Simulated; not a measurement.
# Scatterers in a linear Be chain

Wanted: T(E), conductance and thermopower of the chain with each of a few defects.

Program: an electronic-structure code. Level of theory: DFT PBE, plane waves, PAW; relaxation of a chain's period, in the first sound run; inputs show where later runs differ. Results are calculated unless marked as measured.

Most raw output is cut from this account.

## Step 1: The structure

The cell holds 1 atom: 1 Be. Cell: a = 7.500 Å, b = 7.500 Å, c = 1.786 Å, α = 90.0°, β = 90.0°, γ = 90.0°. Vacuum lies along a and b. The structure's axis is c.

## Step 2: The relaxed wire

Band widths follow the bond lengths, so the chain is relaxed first. The atoms and the third cell vector are free; the box across stays fixed as vacuum. Moments are seeded so that a magnetic state can form if it lies lower. A Fermi-Dirac smearing is set since the result may be a metal. The pressure printed is a third of the stress's trace over the whole box, vacuum included; only the stress along the axis is relaxed.

input.yaml

```yaml
crystal:
  lattice:
    - [7.5, 0.0, 0.0]
    - [0.0, 7.5, 0.0]
    - [0.0, 0.0, 1.7856]
  atoms:
    - { symbol: Be, position: [0.5, 0.5, 0.0], spin: 0.5 }
magnetization:
  spin_polarized: true
kpoints:
  mp_grid: { grid: [1, 1, 45] }
scf:
  occupations: { method: fermi_dirac, width: 0.05 }
hamiltonian:
  xc: pbe
relax:
  cell: { fix: [a, b, alpha, beta, gamma] }
  max_steps: 60
```

Run with:

```
$ dft run input.yaml --threads 4 --pin off --max-ram 8192MiB --backend cpu --events-out ev --progress --plain --runs-dir out
```

Run time: 6.3 s. Hardware: 4 threads of Arm Neoverse V1, shared host; peak memory 0.33 GiB; 23 s of CPU time.

Relaxation path:

```
step  energy less that of the first step (eV)  largest force component (eV/Å)  pressure (GPa)  volume (Å³)
   1                                   0.0000                          0.0000            3.32       100.44
   2                                  -0.2541                          0.0000            2.24       105.34
   3                                  -0.4217                          0.0000            1.41       110.23
   4                                  -0.5236                          0.0000            0.66       115.25
   5                                  -0.5602                          0.0000            0.05       120.12
   6                                  -0.5612                          0.0000           -0.05       121.05
  7*                                  -0.5633                          0.0000           -0.04       121.05
   8                                  -0.5634                          0.0000           -0.06       121.25
  9*                                  -0.5634                          0.0000           -0.06       121.25
```

Relaxation steps marked * repeat the geometry before them on a plane-wave basis chosen anew for their cell, so energy and pressure can jump there.

```
cell as run  before  after   change
      c (Å)   1.786  2.156  +20.7 %
```

The relaxed structure:

```xyz
1
Lattice="7.5000 0.0000 0.0000 0.0000 7.5000 0.0000 0.0000 0.0000 2.1555" Properties=species:S:1:pos:R:3
Be    3.7500    3.7500    0.0000
```

This step gave:

```
energy at zero smearing    : -90.3842 eV
cell length along the wire : 2.156 Å
```

The cell's length comes to 2.156 Å with no moment. That is +21 % against the start, more than a small adjustment.

The cell grew by 20.7 % in its periodic edges.

## Step 3: The perfect wire

This step: DFT PBE, plane waves, PAW; channels and complex bands of a perfect chain.

At the relaxed period the Bloch states of the perfect chain are found at each energy: those that move forward count the open channels, and those that decay describe how a disturbance dies away inside the wire itself. An energy step of 0.035 eV is under the 0.039 eV that the program asks for its thermal average at 300 K.

input.yaml

```yaml
crystal:
  lattice:
    - [7.5, 0.0, 0.0]
    - [0.0, 7.5, 0.0]
    - [0.0, 0.0, 2.1555388426]
  atoms:
    - { symbol: Be, position: [0.5, 0.5, 0.0] }
kpoints:
  mp_grid: { grid: [1, 1, 38] }
scf:
  occupations: { method: fermi_dirac, width: 0.05 }
hamiltonian:
  xc: pbe
output:
  transmission:
    e_range: [-2, 2]
    de: 0.035
    kmesh: [1, 1]
    reduced_basis: true
    leads: [[0, 0]]
```

The job ended after 13 s (4 threads; peak memory 0.35 GiB; 40 s of CPU time).

Numbers from this step:

```yaml
channels_at_the_energy_nearest_the_fermi_level_one_spin: 0
conductance_of_the_lead_as_this_run_defines_it: 0.001416 G₀
slowest_decay_in_the_lead_at_the_energy_nearest_the_fermi_level: 0.1316 Å⁻¹
band_gap: 0.3979 eV
```

Open channels of the lead, one spin against energy, zero at the Fermi level:

energy (eV), open channels of the lead, one spin and a bar:
```
    -2.00       1.00 ###############
    -1.90       1.00 ###############
    -1.79       1.00 ###############
    -1.69       1.00 ###############
    -1.58       1.00 ###############
    -1.48       1.00 ###############
    -1.37       1.00 ###############
    -1.23       1.00 ###############
    -1.12       1.00 ###############
    -1.02       1.00 ###############
    -0.92       1.00 ###############
    -0.81       1.00 ###############
    -0.70       1.00 ###############
    -0.60       1.00 ###############
    -0.49       1.00 ###############
    -0.39       1.00 ###############
    -0.28       1.00 ###############
    -0.18       0.00 
    -0.07       0.00 
    -0.01       0.00 
     0.07       0.00 
     0.17       0.00 
     0.28       2.00 ##############################
     0.38       2.00 ##############################
     0.48       2.00 ##############################
     0.59       2.00 ##############################
     0.69       2.00 ##############################
     0.80       2.00 ##############################
     0.91       2.00 ##############################
     1.01       2.00 ##############################
     1.11       2.00 ##############################
     1.22       2.00 ##############################
     1.36       2.00 ##############################
     1.47       2.00 ##############################
     1.57       2.00 ##############################
     1.68       2.00 ##############################
     1.78       2.00 ##############################
     1.89       2.00 ##############################
     1.99       2.00 ##############################
```

The slowest values at each energy, most degenerate partners merged, listed up to 1.5 1/Å. Im kz of the slowest decaying states against energy, zero at the Fermi level:

```
energy (eV)  decay 1 (Å⁻¹)  decay 2 (Å⁻¹)  decay 3 (Å⁻¹)  decay 4 (Å⁻¹)
     -2.000          0.772           1.12           1.25           1.41
     -1.790          0.734           1.10           1.23           1.40
     -1.615          0.702           1.08           1.21           1.38
     -1.405          0.660           1.05           1.18           1.36
     -1.195          0.616           1.02           1.16           1.34
     -0.985          0.568          0.993           1.14           1.32
     -0.810          0.525          0.968           1.12           1.30
     -0.600          0.468          0.938           1.09           1.28
     -0.390          0.403          0.906           1.07           1.26
     -0.215          0.340          0.879           1.04           1.24
     -0.005          0.132          0.242          0.845           1.02
      0.205         0.0441          0.188          0.810          0.989
      0.415          0.226          0.774          0.961           1.17
      0.590          0.250          0.742          0.937           1.15
      0.800          0.273          0.701          0.907           1.12
      1.010          0.290          0.658          0.876           1.10
      1.185          0.302          0.620          0.849           1.08
      1.395          0.312          0.571          0.816           1.05
      1.605          0.320          0.517          0.782           1.03
      1.815          0.324          0.457          0.746          0.998
```

By hand: the program gives 1.9499 × 10^11 S/m² over the cell's cross-section of 56.25 Å² = 5.625 × 10^-19 m², so one cell conducts 1.097 × 10^-7 S. Divided by G0 = 2e²/h = 7.748 × 10^-5 S this is 0.00142 G0, a resistance of 9117 kΩ.

At the computed energy nearest the Fermi level there are 0 channels a spin, and the thermal average gives 0.00142 G₀; the gap is 0.40 eV.

## Step 4: Relaxing the junction, 18 atoms, spin none, defect HH set into the chain

This step: DFT PBE, plane waves, PAW; relaxation of a junction in a chain, ends held.

System of this step: linear Be chain, HH set into the chain. The cell holds 18 atoms: 16 Be and 2 H. Its edges and angles: a = 7.500 Å, b = 7.500 Å, c = 35.966 Å, α = 90.0°, β = 90.0°, γ = 90.0°. Regions: held atoms, 7 atoms (7 Be); free atoms, 11 atoms (9 Be and 2 H). Vacuum lies along a and b. The structure's axis is c.

11 atoms at the defect are free to relax, while 7 stay where the perfect chain has them, so that the ends still repeat as a lead.

input.yaml

```yaml
crystal:
  lattice:
    - [7.5, 0.0, 0.0]
    - [0.0, 7.5, 0.0]
    - [0.0, 0.0, 35.9660214809]
  atoms:
    - { symbol: Be, position: [0.5, 0.5, 0.0] }
    - { symbol: Be, position: [0.5, 0.5, 0.059932646] }
    - { symbol: Be, position: [0.5, 0.5, 0.119865293] }
    - { symbol: Be, position: [0.5, 0.5, 0.179797939] }
    - { symbol: Be, position: [0.5, 0.5, 0.239730585] }
    - { symbol: Be, position: [0.5, 0.5, 0.299663231] }
    - { symbol: Be, position: [0.5, 0.5, 0.359595878] }
    - { symbol: Be, position: [0.5, 0.5, 0.419528524] }
    - { symbol: Be, position: [0.5, 0.5, 0.47946117] }
    - { symbol: Be, position: [0.5, 0.5, 0.580471476] }
    - { symbol: Be, position: [0.5, 0.5, 0.640404122] }
    - { symbol: Be, position: [0.5, 0.5, 0.700336769] }
    - { symbol: Be, position: [0.5, 0.5, 0.760269415] }
    - { symbol: Be, position: [0.5, 0.5, 0.820202061] }
    - { symbol: Be, position: [0.5, 0.5, 0.880134707] }
    - { symbol: Be, position: [0.5, 0.5, 0.940067354] }
    - { symbol: H, position: [0.5, 0.5, 0.513006721] }
    - { symbol: H, position: [0.5, 0.5, 0.536640138] }
kpoints:
  mp_grid: { grid: [1, 1, 2] }
scf:
  occupations: { method: fermi_dirac, width: 0.05 }
hamiltonian:
  xc: pbe
relax:
  constraints: [{ sites: [0, 1, 2, 3, 13, 14, 15] }]
  f_tol: 0.03
  max_steps: 40
```

Elapsed: 20 s, on 4 threads; peak memory 1.6 GiB.

Relaxation path:

```
step  energy less that of the first step (eV)  largest force component (eV/Å)
   1                                   0.0000                          5.6457
   2                                  -1.2964                          3.3461
   3                                  -1.8721                          1.3682
   4                                  -2.1243                          0.1779
   5                                  -2.1370                          0.1112
   6                                  -2.1416                          0.0072
```

The run keeps the 8 symmetry operations that it works with, so distortions that break them were not tested.

The atoms that moved most (Å):

```
atom     dx     dy      dz  length
 H18  0.000  0.000   0.610   0.610
 Be9  0.000  0.000  -0.437   0.437
Be10  0.000  0.000   0.354   0.354
 Be8  0.000  0.000  -0.336   0.336
 H17  0.000  0.000  -0.323   0.323
Be11  0.000  0.000   0.254   0.254
 Be7  0.000  0.000  -0.249   0.249
Be12  0.000  0.000   0.167   0.167
```

Numbers from this step:

* energy at zero smearing: -1478.0886 eV

The largest force component on a free atom ends at 0.007 eV/Å, under the limit of 0.03. The first H ends nearest to Be at 1.32 Å.

[end of part 1 of 3]

[Logs are printed without paths, hosts, clocks, repeated set-up lines and the standing remarks that a program may print on its own settings, such as how far it seeks lower states.]

[Hosts, paths, dates, database ids (printed as entryN), source tags and the programs' standing remarks are cut or masked in the printed files.]
